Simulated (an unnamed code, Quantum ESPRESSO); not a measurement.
## AlAs [001], zinc blende: pulling along c

The c axis is held at a set length while the cell relaxes sideways. How do the lateral strain and the stress follow? The strained cell has c along the load; unstrained it is a = 4.0125 Å, b = 4.0125 Å, c = 5.6745 Å, α = 90.00°, β = 90.00°, γ = 90.00°, with 4 atoms.

Calculated with the unnamed code, PBEsol, PAW files of the set soft_1, cutoff 600 eV, Fermi–Dirac smearing 0.02 eV, k-mesh 7×7×5, no spin polarisation, no spin-orbit coupling.

Relaxed positions at 0 %:

```csv
atom,x,y,z
As,0.5000,0.0000,0.7500
As,0.0000,0.5000,0.2500
Al,0.0000,0.0000,0.0000
Al,0.5000,0.5000,0.5000
```

```csv
ε_c (%),a (Å),c (Å),ε_a (%),"σ (GPa, tension positive)"
−3,4.0549,5.5042,1.057,−1.93
−2,4.0405,5.5610,0.700,−1.31
−1,4.0262,5.6177,0.342,−0.66
0,4.0125,5.6745,0.000,0.03
1,3.9999,5.7312,−0.313,0.78
3,3.9748,5.8447,−0.938,2.35
```

**Question.** Fit both responses and give the free strain and the stress at +2 %, a row left out above.

Least squares with y = y0 + y1 ε + y2 ε² (ε in %) gives ε_a = 0.006 + (−0.3325) ε + (0.0060) ε² and σ = 0.04 + (0.714) ε + (0.019) ε² GPa. The linear terms put the ratio of free to applied strain at −0.332 and the Young modulus at 71 GPa.

At +2 % the free strain comes out as −0.634 %. The run itself gives −0.630 %, so the estimate misses by 0.004 %; the fitted rows themselves lie up to 0.007 % off the law.

The stress comes out as 1.54 GPa. The run itself gives 1.55 GPa, so the estimate misses by 0.01 GPa, a rounding's worth.

Along a cube axis ν = C12/(C11 + C12) and Y = (C11 − C12)(C11 + 2C12)/(C11 + C12), so C11 = Y(1 − ν)/[(1 + ν)(1 − 2ν)] = 107 GPa and C12 = 53 GPa.

The positive ε² term means that the crystal stiffens in tension.

The same fit over all rows at other levels or in other programs gives the strain ratio = −0.333 with PBEsol (Quantum ESPRESSO, GBRV) and −0.333 with PBEsol (Quantum ESPRESSO, PseudoDojo).

Measured cost of this study's runs, whether or not they are used above (PBEsol, AlAs), on shared hosts:

| program | run | atoms | k-mesh | cutoff | hardware | runs | wall time |
| --- | --- | --- | --- | --- | --- | --- | --- |
| unnamed code | cell relaxation | 2 | 9×9×9 | 600 eV | 4 threads of Arm Neoverse V1 | 1 | 4.5 s |
| unnamed code | cell relaxation and bands | 4 | 7×7×5 | 600 eV | 4 threads of Arm Neoverse V1 | 7 | 13 to 16 s each |

[Logs are printed without paths, hosts, clocks, repeated set-up lines and the standing remarks that a program may print on its own settings, such as how far it seeks lower states.]

[This study's Quantum ESPRESSO runs used version 7.5.]
